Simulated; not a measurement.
**Simulated STM of Fe(100)-(2x1)-Mn, hollow site**

The cell holds 11 atoms: 10 Fe and 1 Mn. Cell: a = 5.740 Å, b = 2.870 Å, c = 24.616 Å, α = 90.0°, β = 90.0°, γ = 90.0°. Vacuum lies along c.

| Property | Result |
| --- | --- |
| method | plane-wave DFT, LDA, built-in PAW; Tersoff-Hamann images (and 1 further level or step) |
| program | unnamed code |
| settings of one run | cutoff 420 eV, 10×20×1 k-mesh, Fermi-Dirac occupations, smearing width 0.05 eV, collinear spin, surface Fe(100)-(2x1)-Mn, hollow site, biases (-0.2, -0.7, -1.5, 0.2, 0.7, 1.5) V, heights (3, 5) Å, PAW set soft 2, starting moments 2.5 2.5 2.5 2.5 2.5 2.5 2.5 2.5 2.5 2.5 3.5 μB |
| cost | 4 runs, 21 min in all on 4 threads of Intel Xeon Platinum 8488C (Sapphire Rapids), shared host (the runs of this entry) |
| notes | In doubt: warnings of the run leave room for a lower electronic state (in some of the runs), so energies may not be the lowest and differences between runs may mislead. The run is spin-polarised, with a total moment of -19.08 μB a cell (absolute 26.87). The program’s warnings: moment headroom below auto, seeded moment not kept and stability check not made. The in-plane cell was held at the value typed in, not relaxed. The program flags that a lower electronic or magnetic state may exist in some of these runs, so differences between them are in doubt. |
| work function | 4.31 eV |
| filled states, sample bias -0.2 V, setpoint the mean density at 3 Å | corrugation 0.53 Å, highest over Mn |
| filled states, sample bias -0.2 V, setpoint the mean density at 5 Å | corrugation 0.21 Å, highest 1.4 Å off the nearest upper atom (Mn) |
| filled states, sample bias -0.7 V, setpoint the mean density at 3 Å | corrugation 0.94 Å, highest over Mn |
| filled states, sample bias -0.7 V, setpoint the mean density at 5 Å | corrugation 0.47 Å, highest over Mn |
| filled states, sample bias -1.5 V, setpoint the mean density at 3 Å | corrugation 0.95 Å, highest over Mn |
| filled states, sample bias -1.5 V, setpoint the mean density at 5 Å | corrugation 0.47 Å, highest over Mn |
| empty states, sample bias +0.2 V, setpoint the mean density at 3 Å | corrugation 0.68 Å, highest 1.4 Å off the nearest upper atom (Mn) |
| empty states, sample bias +0.2 V, setpoint the mean density at 5 Å | corrugation 0.38 Å, highest 1.4 Å off the nearest upper atom (Mn) |
| empty states, sample bias +0.7 V, setpoint the mean density at 3 Å | corrugation 0.93 Å, highest 1.4 Å off the nearest upper atom (Mn) |
| empty states, sample bias +0.7 V, setpoint the mean density at 5 Å | corrugation 0.47 Å, highest 1.4 Å off the nearest upper atom (Mn) |
| empty states, sample bias +1.5 V, setpoint the mean density at 3 Å | corrugation 1.1 Å, highest over Mn |
| empty states, sample bias +1.5 V, setpoint the mean density at 5 Å | corrugation 0.52 Å, highest 0.7 Å off the nearest upper atom (Mn) |

The bright spots lie over Mn or, by bias and height, over a site between the upper atoms in the filled states and over a site between the upper atoms or, by bias and height, over Mn or, by bias and height, over a point to the side of Mn in the empty states, with corrugations from 0.21 to 1.1 Å. Between 3 and 5 Å the density falls as exp(−2κz) with κ from 0.99 to 1.20 Å⁻¹, so the current drops by a factor of 7.3 to 11 per ångström.

[Hosts, paths, dates, database ids (printed as entryN), source tags and the programs' standing remarks are cut or masked in the printed files.]
